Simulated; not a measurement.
# BiTeBr (2H monolayer (Janus)): band edges against the vacuum level

Wanted: ionisation potential and electron affinity of BiTeBr (2H monolayer (Janus)) from density functionals and G0W0.

Method: density functionals and G0W0, plane waves, PAW, Coulomb interaction cut off across the vacuum.

Report form: the programs' logs are mostly left out.

## 1. Starting point

The cell holds 3 atoms: 1 Bi, 1 Te and 1 Br. Cell: a = 4.228 Å, b = 4.228 Å, c = 30.900 Å, α = 90.0°, β = 90.0°, γ = 120.0°. Vacuum lies along c.

As a file:

```cif
data_structure
_symmetry_space_group_name_H-M 'P 1'
_symmetry_Int_Tables_number 1
_cell_length_a 4.2284
_cell_length_b 4.2284
_cell_length_c 30.9000
_cell_angle_alpha 90.000
_cell_angle_beta 90.000
_cell_angle_gamma 120.000
_cell_volume 478.45
loop_
_atom_site_label
_atom_site_type_symbol
_atom_site_fract_x
_atom_site_fract_y
_atom_site_fract_z
_atom_site_occupancy
Bi1 Bi 0.33333 0.66667 0.50252 1
Te2 Te 0.66667 0.33333 0.56231 1
Br3 Br 0.66667 0.33333 0.43769 1
```

The structure was relaxed with PBE. The runs that relaxed it are not among those shown. Spin-orbit coupling is left out unless a step names it. The default PAW set here is soft_2. Its files were made with PBE. The Coulomb interaction is cut off across the vacuum.

## 2. PBE, 6×6×1 mesh

The cheap functional maps the bands first; the places of the edges decide which points the dearer methods must see.

This step: DFT, PBE, plane waves, PAW.

Contents of input.yaml:

```yaml
crystal:
  lattice:
    - [4.2283714997, 0.0, 0.0]
    - [-2.1141857498, 3.6618771354, 0.0]
    - [0.0, 0.0, 30.9]
  atoms:
    - { symbol: Bi, position: [0.3333333333, 0.6666666667, 0.5025204869] }
    - { symbol: Te, position: [0.6666666667, 0.3333333333, 0.5623106309] }
    - { symbol: Br, position: [0.6666666667, 0.3333333333, 0.4376893691] }
  periodic: [true, true, false]
kpoints:
  mp_grid: { grid: [6, 6, 1] }
  band_path:
    path:
      - [0, 0, 0]
      - [0.5, 0, 0]
      - [0.3333333333333, 0.3333333333333, 0]
      - [0, 0, 0]
    npoints: 10
hamiltonian:
  xc: pbe
scf:
  occupations: { method: fermi_dirac, width: 0.02 }
  n_extra_bands: 5
output:
  eigenvalues: true
  forces: true
  stress: true
  write_density: true
  write_potential: true
  elf: true
  volumetric_format: npy
```

The run is started by

```console
$ dft run input.yaml --threads 8 --pin off --max-ram 13824MiB --backend cpu --events-out ev --progress --plain --runs-dir out
```

Run time: 3.3 s. Hardware: 8 threads of Arm Neoverse V2, shared host; peak memory 0.99 GiB.

Numbers from this step:

- filled bands: 19
- gap: 1.859 eV
- valence top at: Γ
- conduction bottom at: K
- least direct gap: 2.244 eV
- cell height: 30.90 Å
- thickness between outer atoms: 3.851 Å
- ionisation potential (top face): 5.646 eV
- electron affinity (top face): 3.787 eV

The gap is indirect, with the least direct gap 0.39 eV higher.

Planar mean of the electrostatic potential energy against height above the sheet's middle:

```
height above the sheet's middle (Å)  planar mean of the electrostatic potential energy (eV)
                                 -8                                                   0.602
                                 -7                                                   0.602
                                 -6                                                   0.602
                                 -5                                                   0.599
                                 -4                                                   0.550
                                 -3                                                  -0.601
                                 -2                                                   -11.0
                                 -1                                                   -5.18
                                  0                                                   -17.4
                                  1                                                   -8.58
                                  2                                                   -4.15
                                  3                                                   -2.99
                                  4                                                  -0.749
                                  5                                                  -0.611
                                  6                                                  -0.602
                                  7                                                  -0.602
                                  8                                                  -0.602
```

## 3. HSE06, 3×3×1 mesh

HSE06 mixes in a quarter of exact exchange at short range. Exchange couples all pairs of k points, which makes a full band path dear, so levels are read on the mesh and at chosen points.

This step: DFT, HSE06, plane waves, PAW.

Contents of input.yaml:

```yaml
crystal:
  lattice:
    - [4.2283714997, 0.0, 0.0]
    - [-2.1141857498, 3.6618771354, 0.0]
    - [0.0, 0.0, 30.9]
  atoms:
    - { symbol: Bi, position: [0.3333333333, 0.6666666667, 0.5025204869] }
    - { symbol: Te, position: [0.6666666667, 0.3333333333, 0.5623106309] }
    - { symbol: Br, position: [0.6666666667, 0.3333333333, 0.4376893691] }
  periodic: [true, true, false]
kpoints:
  mp_grid: { grid: [3, 3, 1] }
  band_path:
    path: [[0.0, 0.0, 0.0], [0.5, 0.0, 0.0], [0.3333333333, 0.3333333333, 0.0]]
    npoints: 1
hamiltonian:
  xc: hse06
scf:
  occupations: { method: fixed }
  n_extra_bands: 5
  convergence: { dr2_threshold: 1.0e-10 }
output:
  eigenvalues: true
```

Run time: 20 s. Hardware: 8 threads; peak memory 1.4 GiB.

Numbers from this step:

```
gap                             : 2.453 eV
valence top at                  : Γ
conduction bottom at            : K
least direct gap                : 2.958 eV
cell height                     : 30.90 Å
thickness between outer atoms   : 3.851 Å
ionisation potential (top face) : 6.137 eV
electron affinity (top face)    : 3.684 eV
exact-exchange fraction         : 0.25
```

The gap stands +0.59 eV against PBE.

## 4. PBE0, 3×3×1 mesh

PBE0 differs from HSE06 by long-range exchange, so the pair shows what that tail is worth.

This step: DFT, PBE0, plane waves, PAW.

input.yaml: that of step 3 with these lines changed.

```diff
@@ -16,3 +16,3 @@
 hamiltonian:
-  xc: hse06
+  xc: pbe0
 scf:
@@ -20,4 +20,7 @@
   n_extra_bands: 5
-  convergence: { dr2_threshold: 1.0e-10 }
 output:
   eigenvalues: true
+  write_density: true
+  write_potential: true
+  elf: true
+  volumetric_format: npy
```

It took 19 s on 8 threads; peak memory 1.3 GiB; 2 min of CPU time.

This step gave:

- gap: 3.140 eV
- valence top at: Γ
- conduction bottom at: K
- least direct gap: 3.646 eV
- ionisation potential (top face): 6.491 eV
- electron affinity (top face): 3.351 eV

The gap stands +1.28 eV against PBE.

## 5. G0W0@PBE, 123 bands, 6×6×1 mesh

Now the one-shot GW correction: screening in the RPA, then the self-energy of the levels asked for.

This step: G0W0 on PBE, plane waves, PAW.

Contents of input.yaml:

```yaml
crystal:
  lattice:
    - [4.2283714997, 0.0, 0.0]
    - [-2.1141857498, 3.6618771354, 0.0]
    - [0.0, 0.0, 30.9]
  atoms:
    - { symbol: Bi, position: [0.3333333333, 0.6666666667, 0.5025204869] }
    - { symbol: Te, position: [0.6666666667, 0.3333333333, 0.5623106309] }
    - { symbol: Br, position: [0.6666666667, 0.3333333333, 0.4376893691] }
  periodic: [true, true, false]
kpoints:
  mp_grid: { grid: [6, 6, 1] }
hamiltonian:
  xc: pbe
scf:
  occupations: { method: fixed }
gw:
  n_empty_bands: 104
  ecut_chi: 21.0
  qp_bands: [v2, c2]
  qp_kpoints: band_edges
  screening: { model: contour_deformation }
```

Run time: 16 s. Hardware: 8 threads; peak memory 2.1 GiB.

This step gave:

```yaml
bands_summed: 123
plane_waves_in_the_screening_matrix: 113
g0w0_gap_on_the_mesh: 2.597 eV
k_of_the_valence_top: 0, 0, 0
k_of_the_conduction_bottom: 0.3333, 0.3333, 0
starting_gap_on_the_mesh: 1.859 eV
least_direct_g0w0_gap_on_the_computed_points: 3.108 eV
```

The gap on the mesh goes from 1.86 eV to 2.60 eV, a correction of +0.74 eV. Between the two edge states, bare exchange in place of the xc potential would open the gap by 4.81 eV, and correlation takes back 4.07 eV.

## 6. G0W0@PBE, 314 bands, 6×6×1 mesh

Bands and screening cutoff are moved together, since each hides the error of the other.

input.yaml: that of step 5 with these lines changed.

```diff
@@ -17,4 +17,4 @@
 gw:
-  n_empty_bands: 104
-  ecut_chi: 21.0
+  n_empty_bands: 295
+  ecut_chi: 42.0
   qp_bands: [v2, c2]
```

Wall time 61 s (8 threads); peak memory 5.8 GiB.

This step gave:

| Quantity | Value |
| --- | --- |
| bands summed | 314 |
| plane waves in the screening matrix | 285 |
| G0W0 gap on the mesh | 2.679 eV |
| k of the valence top | 0, 0, 0 |
| k of the conduction bottom | 0.3333, 0.3333, 0 |
| starting gap on the mesh | 1.859 eV |
| least direct G0W0 gap on the computed points | 3.153 eV |

Against the run with 6×6×1 mesh, 104 empty bands, screening to 21 eV, the gap moves by +0.08 eV.

## 7. G0W0@PBE, 655 bands, 6×6×1 mesh

input.yaml: that of step 6 with these lines changed.

```diff
@@ -16,5 +16,6 @@
   occupations: { method: fixed }
+  convergence: { dr2_threshold: 1.0e-10 }
 gw:
-  n_empty_bands: 295
-  ecut_chi: 42.0
+  n_empty_bands: 636
+  ecut_chi: 70.0
   qp_bands: [v2, c2]
```

Wall time 4.7 min (8 threads); peak memory 11 GiB; 35 min of CPU time.

Numbers from this step:

| Quantity | Value |
| --- | --- |
| bands summed | 655 |
| plane waves in the screening matrix | 613 |
| G0W0 gap on the mesh | 2.768 eV |
| k of the valence top | 0, 0, 0 |
| k of the conduction bottom | 0.3333, 0.3333, 0 |
| starting gap on the mesh | 1.859 eV |
| least direct G0W0 gap on the computed points | 3.200 eV |

Against the run with 6×6×1 mesh, 295 empty bands, screening to 42 eV, the gap moves by +0.09 eV.

## 8. G0W0@PBE, 1187 bands, 6×6×1 mesh

input.yaml: that of step 7 with these lines changed.

```diff
@@ -16,6 +16,5 @@
   occupations: { method: fixed }
-  convergence: { dr2_threshold: 1.0e-10 }
 gw:
-  n_empty_bands: 636
-  ecut_chi: 70.0
+  n_empty_bands: 1168
+  ecut_chi: 105.0
   qp_bands: [v2, c2]
```

Elapsed: 24 min, on 8 threads; peak memory 10 GiB; 2.8 h of CPU time.

Numbers from this step:

* bands summed: 1187
* plane waves in the screening matrix: 1203
* G0W0 gap on the mesh: 2.802 eV
* k of the valence top: 0, 0, 0
* k of the conduction bottom: 0.3333, 0.3333, 0
* starting gap on the mesh: 1.859 eV
* least direct G0W0 gap on the computed points: 3.222 eV

Against the run with 6×6×1 mesh, 636 empty bands, screening to 70 eV, the gap moves by +0.03 eV.

## 9. Edges on one scale

Energies in eV below the vacuum level of the top face. Times are wall times on 8 threads of Arm Neoverse V2, shared host, good to a factor of about two.

```
               level   mesh  ionisation potential  electron affinity  difference     time
                 PBE  6×6×1                  5.65               3.79        1.86    3.3 s
               HSE06  3×3×1                  6.14               3.68        2.45     20 s
                PBE0  3×3×1                  6.49               3.35        3.14     19 s
 G0W0@PBE, 123 bands  6×6×1                  5.62               3.02        2.60     16 s
 G0W0@PBE, 314 bands  6×6×1                  5.91               3.23        2.68     61 s
 G0W0@PBE, 655 bands  6×6×1                  6.17               3.40        2.77  4.7 min
G0W0@PBE, 1187 bands  6×6×1                  6.34               3.54        2.80   24 min
```

## 10. Results

- PBE: IP 5.65 eV, EA 3.79 eV
- HSE06: IP 6.14 eV, EA 3.68 eV
- PBE0: IP 6.49 eV, EA 3.35 eV
- G0W0@PBE, 1187 bands (short of the band limit): IP 6.34 eV, EA 3.54 eV
- estimated G0W0 limit: IP 6.54 eV, EA 3.70 eV
- known limits: not at the basis limit; coarse mesh for a sheet; no spin-orbit coupling

From 123 to 1187 bands the ionisation potential grows by +0.72 eV while the gap changes by +0.20 eV. A line in one over the bands estimates limits of 6.54 eV and 3.70 eV; the pair below gives 6.41 eV for the first, so the estimate is still climbing and is likely low. Against PBE, G0W0 at that limit moves the valence edge by −0.89 eV and the conduction edge by +0.09 eV. The sheet has a dipole: the vacuum levels of its two faces differ (by 1.20 eV in one of the runs), so the bottom face's values shift. Absolute G0W0 levels, the valence edge above all, usually converge more slowly with bands than the gap, and all values hold for this one mesh. Where an edge is built on 6p states of lead, bismuth or thallium, scalar-relativistic gaps usually stand too wide, by a few tenths to over one eV. The mesh in the plane is coarse for a sheet; gap and any exciton binding can still move on denser ones. The many-body steps are scalar-relativistic: spin-orbit coupling is not in them.

[Paths, hosts, dates, memory and timing lines, banners, echoed tables and standing remarks are left out of the program output.]

[Logs are printed without paths, hosts, clocks, repeated set-up lines and the standing remarks that a program may print on its own settings, such as how far it seeks lower states.]

[Runs of the session that timed out or met a known fault of the program may be left out.]

[Cells called generated may have been cut or substituted from an entry of the Crystallography Open Database or the Materials Project.]

[Hosts, paths, dates, database ids (printed as entryN), source tags and the programs' standing remarks are cut or masked in the printed files.]
